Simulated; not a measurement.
# Stack of 2H-MoSe2 under Hf2CF2 MXene, shifted by a third of the diagonal in a perpendicular field, part 2 of 3

What dipole does a perpendicular field induce in the stack of 2H-MoSe2 under Hf2CF2 MXene, shifted by a third of the diagonal? A positive field points along +c.

Plane-wave DFT, PBE-D4, built-in PAW.

So far. Step 2 (Relaxing the slab): The lattice constant a goes from 3.304 to 3.270 Å.

## (3) Single point, field 0

A sawtooth potential applies the field, turning back in the middle of the vacuum. With the dipole correction the typed value is the field outside the slab. The induced dipole is small, so the SCF threshold is tight.

The cell differs from the one that the last finished run ended in (c 53.022 → 29.336 Å).

input.yaml

```yaml
crystal:
  lattice:
    - [3.2697658337, 0.0, 0.0]
    - [-1.6348829168, 2.8317002764, 0.0]
    - [0.0, 0.0, 29.3358329936]
  atoms:
    - { symbol: Se, position: [0.3333333333, 0.6666666667, 0.3067920383] }
    - { symbol: Mo, position: [0.0, 0.0, 0.3640121869] }
    - { symbol: Se, position: [0.3333333333, 0.6666666667, 0.4211281742] }
    - { symbol: F, position: [0.6666666667, 0.3333333333, 0.5198825337] }
    - { symbol: Hf, position: [0.0, 0.0, 0.5655570754] }
    - { symbol: C, position: [0.3333333333, 0.6666666667, 0.6064040282] }
    - { symbol: Hf, position: [0.6666666667, 0.3333333333, 0.6472290573] }
    - { symbol: F, position: [0.0, 0.0, 0.6932079617] }
kpoints:
  mp_grid: { grid: [18, 18, 1] }
  band_path:
    path: [[0, 0, 0], [0.5, 0, 0], [0.33333333, 0.33333333, 0], [0, 0, 0]]
    npoints: 16
hamiltonian:
  xc: pbe
  dispersion: d4
scf:
  occupations: { method: fermi_dirac, width: 0.02585 }
  convergence: { dr2_threshold: 1.0e-10 }
efield:
  axis: 3
  dipole_correction: true
  ramp_position: 0.97
  ramp_width: 0.06
  amplitude: 0
output:
  dos: { projected: true, e_range: [-6, 5] }
  bader: true
  write_potential: true
  write_density: true
  volumetric_format: npy
  elf: true
```

Launch:

```console
dft run input.yaml --threads 4 --pin off --max-ram 6144MiB --backend cpu --events-out ev --progress --plain --runs-dir out
```

Numbers of over 12 decimals in the logs are rounded to 6 here.

The program printed:

```text
[...]
Crystal: 8 atoms, lattice volume = 271.620 Å³
Basis set: ecut = 420 eV, 5415 PW (Γ)
Bands: 70, of which v1, the nominal top of the filled ones, is band 58 counted from 1 (57 counted from 0)
Symmetry: 6 space group operations
[...]
k-points: 37 of 324 (time reversal used)
[...]
SCF iter   1: F=—  HF=-49213.791566 eV  |F-HF|=—  |Δ(HF+E_count)|=         —  Δρ=4.62e-3  dr2=1.05e-1  ethr=1.77e-3  p=0.028 e·Å  D=1.86e-2 V/Å  ΔV_dip=-0.55 eV  dr2_dipole=9.40e-4  V_vac-E_F(+/−)=3.68/4.23 eV  ⟨swp⟩=7.6  Hψ=9901  notcnv=0  defer=33
efield: sawtooth ramp at fractional position 0.9700 (set: `efield.ramp_position`, or a place that a band, a saddle search or an elastic batch's reference lends), width 0.0600; the density the first Hamiltonian is built on has a dipole p = 0.028 e·Å; the dipole correction subtracts the counter field D = 1.86e-2 V/Å, which shifts the + side's vacuum level by -0.55 eV against the − side's; the planar-averaged density in the ramp window peaks in size at 2.3e-5 e/Å³
[...]
SCF iter   2: F=—  HF=-49214.152593 eV  |F-HF|=—  |Δ(HF+E_count)|=   3.61e-1  Δρ=1.14e-2  dr2=3.82e0  ethr=9.03e-5  p=0.098 e·Å  D=6.52e-2 V/Å  ΔV_dip=-1.91 eV  dr2_dipole=6.40e-1  V_vac-E_F(+/−)=3.51/5.42 eV  ⟨swp⟩=4.9  Hψ=6118  notcnv=0  defer=147
[...]
SCF iter  17: F=-49213.783459 eV  HF=-49213.783459 eV  |F-HF|=9.46e-11  |Δ(HF+E_count)|=  1.46e-11  Δρ=8.35e-8  dr2=7.33e-11  ethr=1.00e-12  p=0.009 e·Å  D=5.98e-3 V/Å  ΔV_dip=-0.18 eV  dr2_dipole=7.31e-13  V_vac-E_F(+/−)=3.59/3.77 eV  ⟨swp⟩=15.2  Hψ=9055  notcnv=0
SCF 1 converged in 17 iterations: F = -49213.783459 eV  dr2 = 7.33e-11
[...]
NSCF: frozen V_eff on 49 k-points
efield: sawtooth ramp at fractional position 0.9700 (kept from the solve that this one continues, or follows in the run), width 0.0600; the density the first Hamiltonian is built on has a dipole p = 0.009 e·Å; the dipole correction subtracts the counter field D = 5.98e-3 V/Å, which shifts the + side's vacuum level by -0.18 eV against the − side's; the planar-averaged density in the ramp window peaks in size at 9.8e-6 e/Å³
[...]
SCF converged after 17 iterations
Free energy (F): -49213.783459 eV
[...]
Internal energy: -49213.778587 eV  (E = F + TS)
E sigma→0 (E₀):  -49213.781023 eV
Entropy (-TS):   -0.004872 eV (-0.609 meV/atom)
Fermi energy:    5.209680 eV
Dipole field:    D = 0.005980 V/Å  (p = 0.008977 e·Å, saw-weighted, corrected)
Work function:   Φ+ = 3.5935 eV   Φ− = 3.7689 eV
Levels:          The Fermi level and band energies are counted from a zero that moves with the ramp; work functions are not
[...]
--- Band table (eV; the first three rows and the last of 37) ---
  k-point 0: bands = [... 54 lower, 2.6244, 2.6244, 3.3267, 5.3564, 5.3564, 5.7648, 6.6010, 6.6622, ... 8 higher]
  k-point 1: bands = [... 54 lower, 2.5498, 2.6911, 3.3194, 5.2056, 5.4294, 5.7860, 6.5135, 6.6358, ... 8 higher]
  k-point 2: bands = [... 54 lower, 2.3504, 2.7561, 3.2794, 4.8551, 5.6439, 5.8537, 6.1820, 6.2368, ... 8 higher]
  k-point 36: bands = [... 54 lower, 1.3583, 1.4860, 3.7130, 5.3020, 5.5711, 6.2001, 6.3467, 6.4069, ... 8 higher]
--- Bader charges: 8 sites ---
  site symbol  charge [e]  shift [e]
     0     Se     -0.4843     0.0005
     1     Mo      0.9688     0.0011
     2     Se     -0.4758     0.0005
     3      F     -0.8131     0.0002
     4     Hf      1.9172     0.0018
     5      C     -2.2266     0.0032
     6     Hf      1.9154     0.0018
     7      F     -0.8016     0.0002
  estimated error of the sums over rays = 8.0e-4 e
```

Wall time 1.7 min (4 threads of Arm Neoverse N1, shared host); peak memory 1.3 GiB.

Numbers from this step:

```
energy at zero smearing        : -49213.7810 eV
work function, upper face      : 3.593 eV
work function, lower face      : 3.769 eV
dipole along the normal        : 0.008977 e·Å
step between the vacuum levels : -0.1755 eV
```

Running mean over a fixed 2.8 Å (it still follows the layers) of the planar mean; the ramp of the sawtooth is left out. The electron's electrostatic potential energy less the Fermi level by z:

```tsv
z (Å)	electron's electrostatic potential energy less the Fermi level (eV)
3.5	3.77
4.0	3.77
4.5	3.77
5.0	3.77
5.5	3.76
6.0	3.71
6.5	3.52
7.0	2.68
7.5	1.05
8.0	-0.772
8.5	-2.66
9.0	-5.36
9.5	-8.89
10.0	-10.6
10.5	-10.8
11.0	-10.8
11.5	-10.4
12.0	-7.96
12.5	-4.46
13.0	-2.22
13.5	-0.846
14.0	-0.676
14.5	-1.24
15.0	-3.43
15.5	-6.42
16.0	-8.87
16.5	-10.3
17.0	-10.8
17.5	-11.5
18.0	-11.5
18.5	-10.9
19.0	-10.4
19.5	-9.16
20.0	-6.84
20.5	-3.79
21.0	-0.927
21.5	1.13
22.0	2.85
22.5	3.50
23.0	3.58
23.5	3.59
24.0	3.59
24.5	3.59
25.0	3.59
25.5	3.59
26.0	3.59
```

The density of states has structure finer than the step of the table below, so its rows give means over 0.2 eV, whole bins alone (the curve runs from -6 to 1.99 eV). Peaks (eV: height): -5.37: 10.1, -5.20: 8.26, -5.04: 8.03, -3.88: 11.2, -3.55: 7.69, 0.51: 9.90, 0.78: 9.31.

The density of states by energy, zero at the Fermi level; means over each step:

energy (eV), density of states (states/eV a cell) and a bar:
```
     -5.8        0.7 #
     -5.6        0.7 #
     -5.4        3.9 ################
     -5.2        6.9 ##############################
     -5.0        5.4 #######################
     -4.8        4.4 ##################
     -4.6        5.3 ######################
     -4.4        6.4 ###########################
     -4.2        5.5 #######################
     -4.0        5.8 #########################
     -3.8        5.8 ########################
     -3.6        6.4 ############################
     -3.4        4.4 ##################
     -3.2        3.5 ##############
     -3.0        3.2 ############
     -2.8        2.4 #########
     -2.6        2.3 ########
     -2.4        2.7 ##########
     -2.2        4.1 #################
     -2.0        3.9 ################
     -1.8        2.7 ##########
     -1.6        1.5 ####
     -1.4        0.9 #
     -1.2        0.9 ##
     -1.0        1.0 ##
     -0.8        1.4 ####
     -0.6        0.9 ##
     -0.4        0.7 #
     -0.2        0.6 
      0.0        1.5 ####
      0.2        4.6 ###################
      0.4        6.0 ##########################
      0.6        3.9 ###############
      0.8        6.7 #############################
      1.0        5.5 #######################
      1.2        4.6 ###################
      1.4        3.9 ################
      1.6        3.0 ###########
      1.8        3.2 ############
```

Projected DOS per atom over height of the atomic layer and energy from the Fermi level. Layers: Se Mo Se F Hf C Hf F from below.

Ten even steps from '0' (0.00 states/eV) to '9' (2.77 states/eV), each cell a mean:
```
12102030
24201020
28201010
29202020
29202020
01001010
00001010
00001010
00001010
00001010
14101010
26200000
32200000
33300000
44400000
23202620
12103930
34302520
32301310
33312521
32300000
00000000
```
Columns: height of the atomic layer (Å) from 9 to 20.3 (not evenly spaced); rows upwards: energy from the Fermi level (eV) from -5.96 to 1.96.

The electronic bands at the labelled points (eV, zero at the Fermi level):

```tsv
point	band 55	band 56	band 57	band 58	band 59	band 60	band 61	band 62
Γ	-2.59	-2.59	-1.88	0.15	0.15	0.56	1.39	1.45
halfway	-2.91	-2.82	-2.36	-1.42	0.29	0.81	1.03	1.12
M	-3.50	-2.42	-2.25	-2.08	0.51	0.89	2.05	2.46
halfway	-3.81	-3.50	-1.74	-1.25	0.43	1.18	1.55	1.79
K	-3.85	-3.72	-1.50	0.09	0.36	0.99	1.14	1.20
halfway	-3.21	-2.55	-2.24	-0.68	-0.17	0.09	0.75	0.85
Γ	-2.59	-2.59	-1.88	0.15	0.15	0.56	1.39	1.45
```

Electrostatic potential energy in the ca plane at fractional y = 1.000, with atoms of Mo and Hf and F within 0.2 Å of it. With pseudopotentials it is smooth inside the atoms' cores, unlike the true potential.

Ten even steps from '0' (-39 eV) to '9' (9 eV), each cell a mean:
```
99999999999999999999983000068999999998510015
99999999999999999999886311478999999998742247
99999999999999999988788777888789999999877778
99999999999999999986678989887678999999988888
99999999999999999987788888887778999999888888
99999999999999999998887645788889999998865568
99999999999999999999985100278999999998620026
99999999999999999999972000058999999997401104
```
Columns run along c (16.0 Å, from fractional 0.06 to 0.61 of the cell; values clipped at the 3rd and 97th percentile), rows up along a (3.3 Å). Atoms in or near the plane, at fractional coordinates: Mo at (0.36, 0.00), Hf at (0.57, 0.00).

ELF in the ca plane at fractional y = 1.000, with atoms of Mo and Hf and F within 0.2 Å of it. It is the smooth field of the valence electrons, not physical close to the nuclei.

Values, 5 rows by 16 columns, each cell a mean:
```
0.00 0.02 0.12 0.28 0.54 0.55 0.28 0.11 0.01 0.07 0.68 0.55 0.28 0.21 0.73 0.60
0.01 0.14 0.53 0.62 0.31 0.31 0.62 0.49 0.05 0.25 0.19 0.33 0.38 0.14 0.28 0.20
0.01 0.25 0.70 0.69 0.39 0.39 0.69 0.64 0.08 0.44 0.14 0.52 0.41 0.24 0.06 0.02
0.00 0.08 0.40 0.53 0.35 0.35 0.53 0.37 0.03 0.15 0.31 0.32 0.35 0.12 0.47 0.33
0.00 0.01 0.07 0.22 0.57 0.57 0.22 0.07 0.01 0.08 0.74 0.62 0.27 0.26 0.70 0.65
```
Columns run along c (16.0 Å, from fractional 0.20 to 0.74 of the cell), rows up along a (3.3 Å). Atoms in or near the plane, at fractional coordinates: Mo at (0.36, 0.00), Hf at (0.57, 0.00), F at (0.69, 0.00).

Valence density in the ca plane at fractional y = 1.000, with atoms of Mo and Hf and F within 0.2 Å of it. It is the smooth field of the valence electrons, not physical close to the nuclei.

Ten steps, logarithmic in the rise over the least value, from '0' (0 e/Å³) to '9' (27 e/Å³), each cell a mean:
```
00000000000000000000113666521000000000379973
00000000000000000001112454311110000000146642
00000000000000000011211122112211000001112221
00000000000000000112221111112221000011111112
00000000000000000012221111112211000011111112
00000000000000000011111233211110000000123321
00000000000000000000113565421100000000257762
00000000000000000000114666521000000000379984
```
Columns run along c (16.0 Å, from fractional 0.06 to 0.61 of the cell), rows up along a (3.3 Å). Atoms in or near the plane, at fractional coordinates: Mo at (0.36, 0.00), Hf at (0.57, 0.00).

The work function of the upper face is 3.59 eV.

## (4) Single point, field 0.05 V/Å

Changes to input.yaml since step 3:

```diff
@@ -30,6 +30,4 @@
   ramp_width: 0.06
-  amplitude: 0
+  amplitude: 0.05
 output:
-  dos: { projected: true, e_range: [-6, 5] }
-  bader: true
   write_potential: true
@@ -37,2 +35 @@
   volumetric_format: npy
-  elf: true
```

The program printed:

```text
[...]
Crystal: 8 atoms, lattice volume = 271.620 Å³
Basis set: ecut = 420 eV, 5415 PW (Γ)
Bands: 70, of which v1, the nominal top of the filled ones, is band 58 counted from 1 (57 counted from 0)
Symmetry: 6 space group operations
[...]
k-points: 37 of 324 (time reversal used)
[...]
k-point 0: bands = [... 54 lower, 2.6023, 2.6023, 3.3029, 5.3481, 5.3481, 5.7573, 6.6186, 6.6396, ... 8 higher]
  k-point 1: bands = [... 54 lower, 2.5277, 2.6683, 3.2957, 5.1975, 5.4211, 5.7784, 6.4911, 6.6131, ... 8 higher]
  k-point 2: bands = [... 54 lower, 2.3283, 2.7323, 3.2561, 4.8472, 5.6355, 5.8461, 6.1589, 6.2134, ... 8 higher]
  k-point 36: bands = [... 54 lower, 1.3497, 1.4621, 3.6910, 5.2802, 5.5640, 6.1796, 6.3390, 6.3956, ... 8 higher]
[key lines of the parts left out:]
SCF converged after 41 iterations
Free energy (F): -49213.784697 eV
Fermi energy:    5.200900 eV
Dipole field:    D = 0.027039 V/Å  (p = 0.040587 e·Å, saw-weighted, corrected)
```

Wall time 4.9 min (4 threads); peak memory 1.9 GiB.

The dipole is 0.0406 e·Å, 0.0316 e·Å from its value without field.

## (5) Single point, field -0.05 V/Å

Changes to input.yaml since step 4:

```diff
@@ -30,3 +30,3 @@
   ramp_width: 0.06
-  amplitude: 0.05
+  amplitude: -0.05
 output:
```

The program printed:

```text
[...]
Crystal: 8 atoms, lattice volume = 271.620 Å³
Basis set: ecut = 420 eV, 5415 PW (Γ)
Bands: 70, of which v1, the nominal top of the filled ones, is band 58 counted from 1 (57 counted from 0)
Symmetry: 6 space group operations
[...]
k-points: 37 of 324 (time reversal used)
[...]
k-point 0: bands = [... 54 lower, 2.6508, 2.6508, 3.3546, 5.3603, 5.3603, 5.7678, 6.5775, 6.6889, ... 8 higher]
  k-point 1: bands = [... 54 lower, 2.5762, 2.7182, 3.3471, 5.2092, 5.4333, 5.7892, 6.5398, 6.6602, ... 8 higher]
  k-point 2: bands = [... 54 lower, 2.3768, 2.7839, 3.3069, 4.8586, 5.6477, 5.8568, 6.2086, 6.2646, ... 8 higher]
  k-point 36: bands = [... 54 lower, 1.3624, 1.5141, 3.7394, 5.3282, 5.5739, 6.2221, 6.3499, 6.4163, ... 8 higher]
[key lines of the parts left out:]
SCF converged after 23 iterations
Free energy (F): -49213.783791 eV
Fermi energy:    5.213947 eV
Dipole field:    D = -0.014755 V/Å  (p = -0.022148 e·Å, saw-weighted, corrected)
```

Elapsed: 91 s, on 4 threads; peak memory 1.2 GiB.

The dipole is -0.0221 e·Å, -0.0311 e·Å from its value without field.

## (6) Single point, field 0.1 V/Å

Changes to input.yaml since step 5:

```diff
@@ -30,3 +30,3 @@
   ramp_width: 0.06
-  amplitude: -0.05
+  amplitude: 0.1
 output:
```

The program printed:

```text
[...]
Crystal: 8 atoms, lattice volume = 271.620 Å³
Basis set: ecut = 420 eV, 5415 PW (Γ)
Bands: 70, of which v1, the nominal top of the filled ones, is band 58 counted from 1 (57 counted from 0)
Symmetry: 6 space group operations
[...]
k-points: 37 of 324 (time reversal used)
[...]
k-point 0: bands = [... 54 lower, 2.5823, 2.5823, 3.2811, 5.3374, 5.3374, 5.7476, 6.6191, 6.6191, ... 8 higher]
  k-point 1: bands = [... 54 lower, 2.5077, 2.6475, 3.2740, 5.1871, 5.4104, 5.7685, 6.4707, 6.5921, ... 8 higher]
  k-point 2: bands = [... 54 lower, 2.3082, 2.7104, 3.2347, 4.8370, 5.6248, 5.8363, 6.1372, 6.1923, ... 8 higher]
  k-point 36: bands = [... 54 lower, 1.3388, 1.4402, 3.6710, 5.2604, 5.5546, 6.1600, 6.3290, 6.3830, ... 8 higher]
[key lines of the parts left out:]
SCF converged after 42 iterations
Free energy (F): -49213.787522 eV
Fermi energy:    5.189787 eV
Dipole field:    D = 0.048260 V/Å  (p = 0.072442 e·Å, saw-weighted, corrected)
```

Wall time 2 min (4 threads); peak memory 1.2 GiB; 7.8 min of CPU time.

The dipole is 0.0724 e·Å, 0.0635 e·Å from its value without field.

## (7) Atoms held, field 0.2 V/Å

Changes to input.yaml since step 6:

```diff
@@ -30,3 +30,3 @@
   ramp_width: 0.06
-  amplitude: 0.1
+  amplitude: 0.2
 output:
```

The program printed:

```text
[...]
Crystal: 8 atoms, lattice volume = 271.620 Å³
Basis set: ecut = 420 eV, 5415 PW (Γ)
Bands: 70, of which v1, the nominal top of the filled ones, is band 58 counted from 1 (57 counted from 0)
Symmetry: 6 space group operations
[...]
k-points: 37 of 324 (time reversal used)
[...]
k-point 0: bands = [... 54 lower, 2.5450, 2.5450, 3.2399, 5.3123, 5.3123, 5.7244, 6.5808, 6.5808, ... 8 higher]
  k-point 1: bands = [... 54 lower, 2.4703, 2.6086, 3.2331, 5.1626, 5.3853, 5.7452, 6.4322, 6.5522, ... 8 higher]
  k-point 2: bands = [... 54 lower, 2.2708, 2.6694, 3.1946, 4.8129, 5.5998, 5.8131, 6.0956, 6.1532, ... 8 higher]
  k-point 36: bands = [... 54 lower, 1.3132, 1.3990, 3.6339, 5.2236, 5.5323, 6.1221, 6.3053, 6.3557, ... 8 higher]
[key lines of the parts left out:]
SCF converged after 40 iterations
Free energy (F): -49213.797968 eV
Fermi energy:    5.163782 eV
Dipole field:    D = 0.090971 V/Å  (p = 0.136553 e·Å, saw-weighted, corrected)
```

Wall time 4.9 min (4 threads); peak memory 1.9 GiB.

The dipole is 0.137 e·Å, 0.128 e·Å from its value without field.

## (8) Single point, field 0.3 V/Å

Changes to input.yaml since step 7:

```diff
@@ -30,4 +30,6 @@
   ramp_width: 0.06
-  amplitude: 0.2
+  amplitude: 0.3
 output:
+  dos: { projected: true, e_range: [-6, 5] }
+  bader: true
   write_potential: true
@@ -35 +37,2 @@
   volumetric_format: npy
+  elf: true
```

The program printed:

```text
[...]
Crystal: 8 atoms, lattice volume = 271.620 Å³
Basis set: ecut = 420 eV, 5415 PW (Γ)
Bands: 70, of which v1, the nominal top of the filled ones, is band 58 counted from 1 (57 counted from 0)
Symmetry: 6 space group operations
[...]
k-points: 37 of 324 (time reversal used)
[...]
--- Bader charges: 8 sites ---
  site symbol  charge [e]  shift [e]
     0     Se     -0.4992     0.0005
     1     Mo      0.9682     0.0011
     2     Se     -0.4750     0.0005
     3      F     -0.8134     0.0002
     4     Hf      1.9166     0.0018
     5      C     -2.2269     0.0031
     6     Hf      1.9254     0.0018
     7      F     -0.7957     0.0002
  estimated error of the sums over rays = 8.4e-4 e
[key lines of the parts left out:]
SCF converged after 39 iterations
Free energy (F): -49213.814843 eV
Fermi energy:    5.134767 eV
Dipole field:    D = 0.133886 V/Å  (p = 0.200972 e·Å, saw-weighted, corrected)
```

The job ended after 4.9 min (4 threads; peak memory 1.9 GiB; 19 min of CPU time).

The dipole is 0.201 e·Å, 0.192 e·Å from its value without field.

## (9) Response, atoms held

This step: plane-wave DFT, PBE-D4, built-in PAW; response to a field along the normal, atoms held.

The dipoles give the slope, and the difference of two potentials shows where the field is screened.

Numbers from this step:

| Item | Value |
| --- | --- |
| equivalent conductor thickness p/(ε₀AE) | 12.33 Å |
| distance between the outer atoms | 11.34 Å |

Table of dipole of the cell by applied field:

```tsv
applied field (V/Å)	dipole of the cell (e·Å)
-0.050	-0.0221
0.000	0.00898
0.050	0.0406
0.100	0.0724
0.200	0.137
0.300	0.201
```

Local field over the applied field, running mean. From the potentials at -0.05 and 0.05 V/Å; running mean over 2.5 Å. The local field over applied field by z:

```tsv
z (Å)	local field over applied field
4.5	0.998
5.0	0.995
5.5	0.985
6.0	0.959
6.5	0.897
7.0	0.779
7.5	0.616
8.0	0.439
8.5	0.266
9.0	0.133
9.5	0.0635
10.0	0.0311
10.5	0.0197
11.0	0.0208
11.5	0.0214
12.0	0.0211
12.5	0.0392
13.0	0.0621
13.5	0.0821
14.0	0.0931
14.5	0.0945
15.0	0.0846
15.5	0.0664
16.0	0.0452
16.5	0.0262
17.0	0.0135
17.5	0.00923
18.0	0.0221
18.5	0.0640
19.0	0.130
19.5	0.224
20.0	0.355
20.5	0.512
21.0	0.662
21.5	0.796
22.0	0.903
22.5	0.966
23.0	0.990
23.5	0.997
24.0	0.999
24.5	1.000
25.0	1.000
```

Electrons, planar mean, per unit field. Table of induced electron density by z:

```tsv
z (Å)	induced electron density (e/Å³ per V/Å)
5	2.4e-5
6	2.0e-4
7	0.00129
8	0.00353
9	8.0e-4
10	-7.7e-4
11	4.4e-6
12	-1.0e-4
13	-4.0e-4
14	-1.2e-4
15	2.5e-4
16	3.5e-5
17	2.5e-4
18	-2.5e-4
19	-0.00138
20	-0.00134
21	-0.00301
22	-4.6e-4
23	-3.5e-5
24	-2.3e-6
25	-1.8e-7
```

By hand: between -0.05 and 0.05 V/Å the dipole changes by 0.06273 e·Å, a slope of 0.6273 e·Å²/V. A perfect conductor of thickness t has p = ε₀AEt, so t = 180.95 × 0.6273 / 9.259 = 12.26 Å (e/ε₀ = 180.95 V·Å, A in Å²).

The induced dipole is that of a conductor 12.33 Å thick.

(Part 2 of 3 ends here.)

[Logs are printed without paths, hosts, clocks, repeated set-up lines and the standing remarks that a program may print on its own settings, such as how far it seeks lower states.]

[Hosts, paths, dates, database ids (printed as entryN), source tags and the programs' standing remarks are cut or masked in the printed files.]

[Maps of the electrostatic potential energy from the program leave out the sawtooth potential of an applied field or a dipole correction, so their vacuum need not be flat; planar profiles and work functions include it.]
